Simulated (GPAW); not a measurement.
# Work function of 1T-MnCl2 monolayer at several levels, part 2 of 2

Wanted: work functions and dipole of 1T-MnCl2 monolayer, with the cost of each level. Where a layer proves gapped, the work function hangs on where the smearing puts the Fermi level, and the band edges take its place.

GPAW 26.7.0; GPAW, PAW setups; layer in a repeated cell with vacuum, relaxation of atoms and in-plane cell (the session's first sound run).

So far, upper work function (eV): step 3 (plane waves, PBE) 5.40; step 4 (RPBE) 5.28; step 5 (LDA) 5.75; step 6 (GPAW, PAW setups) 5.93.

## (7) OptPBE vdW: xc = "optPBE-vdW"

Level of this step: GPAW, PAW setups; slab in vacuum (GPAW).

The same geometry under optPBE-vdW, to see how far the functional moves the levels against the vacuum (the van der Waals functionals take revPBE setups).

run.py

```python
import json
import numpy as np
from ase import Atoms
from gpaw import GPAW, PW

slab = Atoms(
    ['Cl', 'Mn', 'Cl'],
    positions=[
        [1.85663, 1.07193, 7.00000],
        [-0.00000, 0.00000, 8.38794],
        [0.00000, 2.14385, 9.77588]],
    cell=[[3.71326, 0.0, 0.0], [-1.85663, 3.21578, 0.0], [0.0, 0.0, 16.7759]],
    pbc=[True, True, False],
    magmoms=[0.0, 4.0, 0.0])

slab.calc = GPAW(mode=PW(400), xc='optPBE-vdW', kpts={'size': (9, 9, 1), 'gamma': True},
                 occupations={'name': 'fermi-dirac', 'width': 0.05}, nbands='160%',
                 convergence={'density': 1e-05}, maxiter=200,
                 poissonsolver={'dipolelayer': 'xy'},
                 symmetry={'tolerance': 1e-3}, txt='slab.txt')
result = {}
energy = slab.get_potential_energy()
fermi = slab.calc.get_fermi_level()
v = slab.calc.get_electrostatic_potential().mean((0, 1)) - fermi
n = slab.calc.get_pseudo_density().mean((0, 1))
L = slab.cell[2, 2]
z = np.arange(len(v)) * L / len(v)
low, high = slab.positions[:, 2].min(), slab.positions[:, 2].max()
below, above = np.interp([low - 4.8, high + 4.8], z, v)
slopes = [np.interp(x, z, np.gradient(v, z)) for x in (low - 4.8, high + 4.8)]
eps = np.array([[slab.calc.get_eigenvalues(k, s) for k in range(len(slab.calc.get_ibz_k_points()))]
                for s in range(slab.calc.get_number_of_spins())]) - fermi
top, bottom = eps[eps < 0].max(), eps[eps > 0].min()
dipole = slab.get_dipole_moment()[2]
print(f'energy {energy:.4f} eV, Fermi level {fermi:.4f} eV, dipole {dipole:.5f} e A')
print(f'potential 4.8 A off the faces, from the Fermi level: lower {below:.4f} eV, upper {above:.4f} eV')
print(f'slope of the potential there: lower {slopes[0]:.5f}, upper {slopes[1]:.5f} eV/A')
print(f'nearest levels on the mesh: {top:.4f} and {bottom:.4f} eV')
print('magnetic moment', round(slab.get_magnetic_moment(), 3))
result.update(energy=energy, fermi=fermi, dipole=dipole, below=below, above=above, slopes=slopes, edges=[top, bottom],
              z=z.tolist(), v=v.tolist(), n=n.tolist(), positions=slab.positions.tolist(),
              forces=slab.get_forces(apply_constraint=False).tolist(), moments=slab.get_magnetic_moments().tolist())
json.dump(result, open('result.json', 'w'))
```

The run is started by

```console
OMP_NUM_THREADS=1 OPENBLAS_NUM_THREADS=1 python run.py
```

Output:

```text
energy -36.7437 eV, Fermi level -2.5074 eV, dipole -0.00018 e A
potential 4.8 A off the faces, from the Fermi level: lower 5.6855 eV, upper 5.6884 eV
slope of the potential there: lower -0.00004, upper 0.00004 eV/A
nearest levels on the mesh: -0.8695 and 0.8759 eV
magnetic moment 5.0
```

Run time: 74 s. Hardware: 1 thread of Arm Neoverse V1, shared host; peak memory 0.38 GiB.

This step gave:

| Property | Result |
| --- | --- |
| levels nearest the Fermi level on the mesh | -0.8695, 0.8759 eV from the Fermi level |
| upper work function | 5.688 eV |
| lower work function | 5.685 eV |
| site moments | 0.07114, 4.363, 0.07114 μB |
| upper ionisation energy | 6.558 eV |
| sum of the site moments | 4.506 μB |

The electrostatic potential energy of an electron (without an applied field's), less the Fermi level, planar mean by z:

z (Å), electrostatic potential energy of an electron (without an applied field's), less the Fermi level, planar mean (eV) and a bar from the least value:
```
      0.0        5.7 ##############################
      0.5        5.7 ##############################
      1.0        5.7 ##############################
      1.5        5.7 ##############################
      2.0        5.7 ##############################
      2.5        5.7 ##############################
      3.0        5.7 ##############################
      3.5        5.7 ##############################
      4.0        5.7 ##############################
      4.5        5.7 ##############################
      5.0        5.6 ##############################
      5.5        5.4 ##############################
      6.0        4.3 ############################
      6.5       -1.3 ###################
      7.0      -12.9 
      7.5       -4.8 #############
      8.0       -5.8 ###########
      8.5       -8.7 #######
      9.0       -3.9 ###############
      9.5       -9.0 ######
     10.0       -8.8 #######
     10.5        2.2 ########################
     11.0        5.0 #############################
     11.5        5.6 ##############################
     12.0        5.7 ##############################
     12.5        5.7 ##############################
     13.0        5.7 ##############################
     13.5        5.7 ##############################
     14.0        5.7 ##############################
     14.5        5.7 ##############################
     15.0        5.7 ##############################
     15.5        5.7 ##############################
     16.0        5.7 ##############################
     16.5        5.7 ##############################
```

The highest filled level lies 0.869 eV under the Fermi level, so the ionisation energy from the upper face is 5.688 + 0.869 = 6.558 eV, against 6.307 eV in the base run.

## (8) Self-consistent run: xc = "revPBE"

The same geometry under revPBE, to see how far the functional moves the levels against the vacuum.

Changes to run.py since step 7:

```diff
@@ -15,3 +15,3 @@
 
-slab.calc = GPAW(mode=PW(400), xc='optPBE-vdW', kpts={'size': (9, 9, 1), 'gamma': True},
+slab.calc = GPAW(mode=PW(400), xc='revPBE', kpts={'size': (9, 9, 1), 'gamma': True},
                  occupations={'name': 'fermi-dirac', 'width': 0.05}, nbands='160%',
```

Output:

```text
energy -15.7986 eV, Fermi level -2.1434 eV, dipole -0.00018 e A
potential 4.8 A off the faces, from the Fermi level: lower 5.2758 eV, upper 5.2787 eV
slope of the potential there: lower -0.00004, upper 0.00004 eV/A
nearest levels on the mesh: -0.9707 and 0.9736 eV
magnetic moment 5.0
```

Wall time 64 s (1 thread); peak memory 0.23 GiB.

This step gave:

```
levels nearest the Fermi level on the mesh : -0.9707, 0.9736 eV from the Fermi level
upper work function                        : 5.279 eV
lower work function                        : 5.276 eV
site moments                               : 0.06517, 4.376, 0.06517 μB
upper ionisation energy                    : 6.249 eV
```

The highest filled level lies 0.971 eV under the Fermi level, so the ionisation energy from the upper face is 5.279 + 0.971 = 6.249 eV, against 6.307 eV in the base run.

## (9) Real-space grid: mode = "fd"

A real-space grid is a second complete basis, so it checks the plane-wave result.

Changes to run.py since step 8:

```diff
@@ -3,3 +3,3 @@
 from ase import Atoms
-from gpaw import GPAW, PW
+from gpaw import GPAW
 
@@ -15,3 +15,3 @@
 
-slab.calc = GPAW(mode=PW(400), xc='revPBE', kpts={'size': (9, 9, 1), 'gamma': True},
+slab.calc = GPAW(mode='fd', h=0.18, xc='PBE', kpts={'size': (9, 9, 1), 'gamma': True},
                  occupations={'name': 'fermi-dirac', 'width': 0.05}, nbands='160%',
```

Output:

```text
energy -16.3891 eV, Fermi level -5.4064 eV, dipole -0.00020 e A
potential 4.8 A off the faces, from the Fermi level: lower 5.4050 eV, upper 5.4079 eV
slope of the potential there: lower -0.00002, upper 0.00002 eV/A
nearest levels on the mesh: -0.9032 and 0.9061 eV
magnetic moment 5.0
```

Elapsed: 2.3 min, on 1 thread; peak memory 0.48 GiB.

Numbers from this step:

| Property | Result |
| --- | --- |
| dipole along the normal | -2.02e-4 e·Å |
| levels nearest the Fermi level on the mesh | -0.9032, 0.9061 eV from the Fermi level |
| upper work function | 5.408 eV |
| lower work function | 5.405 eV |
| site moments | 0.06953, 4.360, 0.06953 μB |
| upper ionisation energy | 6.311 eV |
| sum of the site moments | 4.499 μB |

Table of electrostatic potential energy of an electron (without an applied field's), less the Fermi level, planar mean by z:

| z (Å) | electrostatic potential energy of an electron (without an applied field's), less the Fermi level, planar mean (eV) |
| --- | --- |
| 0.0 | 5.41 |
| 0.5 | 5.40 |
| 1.0 | 5.40 |
| 1.5 | 5.40 |
| 2.0 | 5.40 |
| 2.5 | 5.40 |
| 3.0 | 5.40 |
| 3.5 | 5.40 |
| 4.0 | 5.40 |
| 4.5 | 5.40 |
| 5.0 | 5.36 |
| 5.5 | 5.16 |
| 6.0 | 4.07 |
| 6.5 | -1.54 |
| 7.0 | -13.0 |
| 7.5 | -4.89 |
| 8.0 | -5.92 |
| 8.5 | -8.76 |
| 9.0 | -3.95 |
| 9.5 | -9.06 |
| 10.0 | -8.95 |
| 10.5 | 2.04 |
| 11.0 | 4.78 |
| 11.5 | 5.29 |
| 12.0 | 5.39 |
| 12.5 | 5.40 |
| 13.0 | 5.41 |
| 13.5 | 5.41 |
| 14.0 | 5.41 |
| 14.5 | 5.41 |
| 15.0 | 5.41 |
| 15.5 | 5.41 |
| 16.0 | 5.41 |
| 16.5 | 5.41 |

The highest filled level lies 0.903 eV under the Fermi level, so the ionisation energy from the upper face is 5.408 + 0.903 = 6.311 eV, against 6.307 eV in the base run.

## (10) Atomic orbitals: mode = "lcao"

Atom-centred orbitals end a few angstrom from the surface, which tests how much the density's tail matters.

Changes to run.py since step 9:

```diff
@@ -15,4 +15,4 @@
 
-slab.calc = GPAW(mode='fd', h=0.18, xc='PBE', kpts={'size': (9, 9, 1), 'gamma': True},
-                 occupations={'name': 'fermi-dirac', 'width': 0.05}, nbands='160%',
+slab.calc = GPAW(mode='lcao', basis='dzp', h=0.18, xc='PBE', kpts={'size': (9, 9, 1), 'gamma': True},
+                 occupations={'name': 'fermi-dirac', 'width': 0.05}, nbands='120%',
                  convergence={'density': 1e-05}, maxiter=200,
```

Output:

```text
energy -15.3754 eV, Fermi level -5.2996 eV, dipole -0.00020 e A
potential 4.8 A off the faces, from the Fermi level: lower 5.2982 eV, upper 5.3011 eV
slope of the potential there: lower 0.00000, upper 0.00000 eV/A
nearest levels on the mesh: -1.0084 and 1.0830 eV
magnetic moment 5.0
```

Run time: 42 s. Hardware: 1 thread; peak memory 0.23 GiB.

This step gave:

| Quantity | Value |
| --- | --- |
| levels nearest the Fermi level on the mesh | -1.008, 1.083 eV from the Fermi level |
| upper work function | 5.301 eV |
| lower work function | 5.298 eV |
| site moments | 0.06466, 4.399, 0.06466 μB |
| upper ionisation energy | 6.310 eV |
| sum of the site moments | 4.528 μB |

The highest filled level lies 1.01 eV under the Fermi level, so the ionisation energy from the upper face is 5.301 + 1.01 = 6.310 eV, against 6.307 eV in the base run.

## (11) All levels side by side

Times are for 1 thread of Arm Neoverse V1, shared host. The runs compared:

| no. | run | upper ionisation energy (eV) | time | memory (GiB) |
| --- | --- | --- | --- | --- |
| 1 | pw | 6.307 | 63 s | 0.23 |
| 2 | RPBE | 6.264 | 63 s | 0.23 |
| 3 | LDA | 6.449 | 59 s | 0.22 |
| 4 | vdW DF2 | 6.696 | 66 s | 0.37 |
| 5 | optPBE vdW | 6.558 | 74 s | 0.38 |
| 6 | revPBE | 6.249 | 64 s | 0.23 |
| 7 | fd | 6.311 | 2.3 min | 0.48 |
| 8 | lcao | 6.310 | 42 s | 0.23 |

## (12) Side by side

Results and costs are gathered.

This step: comparison of work functions, dipole and cost (GPAW 26.7.0).

Ladder, by row:

| step | code | work function, upper (eV) | work function, lower (eV) | dipole (e Å) | wall time (s) | peak memory (GiB) | threads |
| --- | --- | --- | --- | --- | --- | --- | --- |
| pw | GPAW | 5.404 | 5.401 | -1.83e-4 | 62.61 | 0.23 | 1 |
| RPBE | GPAW | 5.276 | 5.274 | -1.83e-4 | 63.42 | 0.23 | 1 |
| LDA | GPAW | 5.749 | 5.746 | -1.83e-4 | 58.89 | 0.22 | 1 |
| vdW-DF2 | GPAW | 5.931 | 5.928 | -1.83e-4 | 65.64 | 0.37 | 1 |
| optPBE-vdW | GPAW | 5.688 | 5.685 | -1.83e-4 | 74.46 | 0.38 | 1 |
| revPBE | GPAW | 5.279 | 5.276 | -1.83e-4 | 64.23 | 0.23 | 1 |
| fd | GPAW | 5.408 | 5.405 | -2.02e-4 | 136.6 | 0.48 | 1 |
| lcao | GPAW | 5.301 | 5.298 | -2.02e-4 | 41.99 | 0.23 | 1 |

## (13) A changed run

One more run, with changed settings.

This step: GPAW, PAW setups; slab in vacuum (GPAW 26.7.0).

Changes to run.py since step 10:

```diff
@@ -3,3 +3,4 @@
 from ase import Atoms
-from gpaw import GPAW
+from gpaw import GPAW, PW
+from gpaw.external import ConstantElectricField
 
@@ -12,9 +13,9 @@
     cell=[[3.71326, 0.0, 0.0], [-1.85663, 3.21578, 0.0], [0.0, 0.0, 16.7759]],
-    pbc=[True, True, False],
+    pbc=[True, True, True],
     magmoms=[0.0, 4.0, 0.0])
 
-slab.calc = GPAW(mode='lcao', basis='dzp', h=0.18, xc='PBE', kpts={'size': (9, 9, 1), 'gamma': True},
-                 occupations={'name': 'fermi-dirac', 'width': 0.05}, nbands='120%',
-                 convergence={'density': 1e-05}, maxiter=200,
-                 poissonsolver={'dipolelayer': 'xy'},
+slab.calc = GPAW(mode=PW(400), xc='PBE', kpts={'size': (9, 9, 1), 'gamma': True},
+                 occupations={'name': 'fermi-dirac', 'width': 0.05}, nbands='160%',
+                 convergence={'density': 1e-05}, maxiter=100,
+                 external=ConstantElectricField(0.1, [0, 0, 1]),
                  symmetry={'tolerance': 1e-3}, txt='slab.txt')
```

Output:

```text
energy -16.3976 eV, Fermi level -2.2702 eV, dipole 0.03416 e A
potential 4.8 A off the faces, from the Fermi level: lower 5.4728 eV, upper 5.3370 eV
slope of the potential there: lower 0.03082, upper 0.03089 eV/A
nearest levels on the mesh: -0.9009 and 0.9065 eV
magnetic moment 5.0
```

The job ended after 4.1 min (1 thread; peak memory 0.34 GiB).

The run finished. A setting was moved off its sound value on purpose, so it serves as a test and not as the result.

The fault put into the input: a field without a dipole layer in a repeating cell (field = 0.1, dipole = false and pbc_z = true).

Side by side:

| quantity | this run | sound run | difference |
| --- | --- | --- | --- |
| dipole along the normal (e·Å) | 0.034163 | -1.827e-4 | 0.0343 |
| sum of the site moments (μB) | 4.4962 | 4.4962 | -2.2e-5 |

The two runs differ clearly in the dipole along the normal: 0.0342 e·Å against -1.8e-4 e·Å.

## (14) Outcome

```json
{
 "work function, both faces (Fermi level placed in the gap by the smearing)": "5.40 eV",
 "ionisation energy from the upper face (highest filled level on the mesh)": "6.31 eV",
 "electron affinity from the upper face (lowest empty Kohn-Sham level on the mesh)": "4.50 eV",
 "dipole along the normal": "-1.8e-4 e Å"
}
```

What this shows: With plane waves and PBE the ionisation energy from the upper face is 6.31 eV and the Kohn-Sham electron affinity 4.50 eV. The levels nearest the Fermi level on the mesh lie 1.81 eV apart, so the slab is gapped there: the smearing puts the Fermi level inside the gap, and from either face the ionisation energy is the work function plus 0.90 eV. Both are Kohn-Sham levels on the mesh, and semilocal gaps are too small, so the affinity tends to come out too large and the ionisation energy too small. Work functions of a gapped slab move with the place of the Fermi level in the gap; over the runs without a planted fault the highest filled level on the mesh lies 6.25 (revPBE) to 6.70 eV (vdW-DF2) under the upper vacuum level. One magnetic start was tried; another order may lie lower. The layer's cell and atoms come from the relaxation; spin-orbit coupling and temperature are left out.

[Logs are printed without paths, hosts, clocks, repeated set-up lines and the standing remarks that a program may print on its own settings, such as how far it seeks lower states.]

[Hosts, paths, dates, database ids (printed as entryN), source tags and the programs' standing remarks are cut or masked in the printed files.]
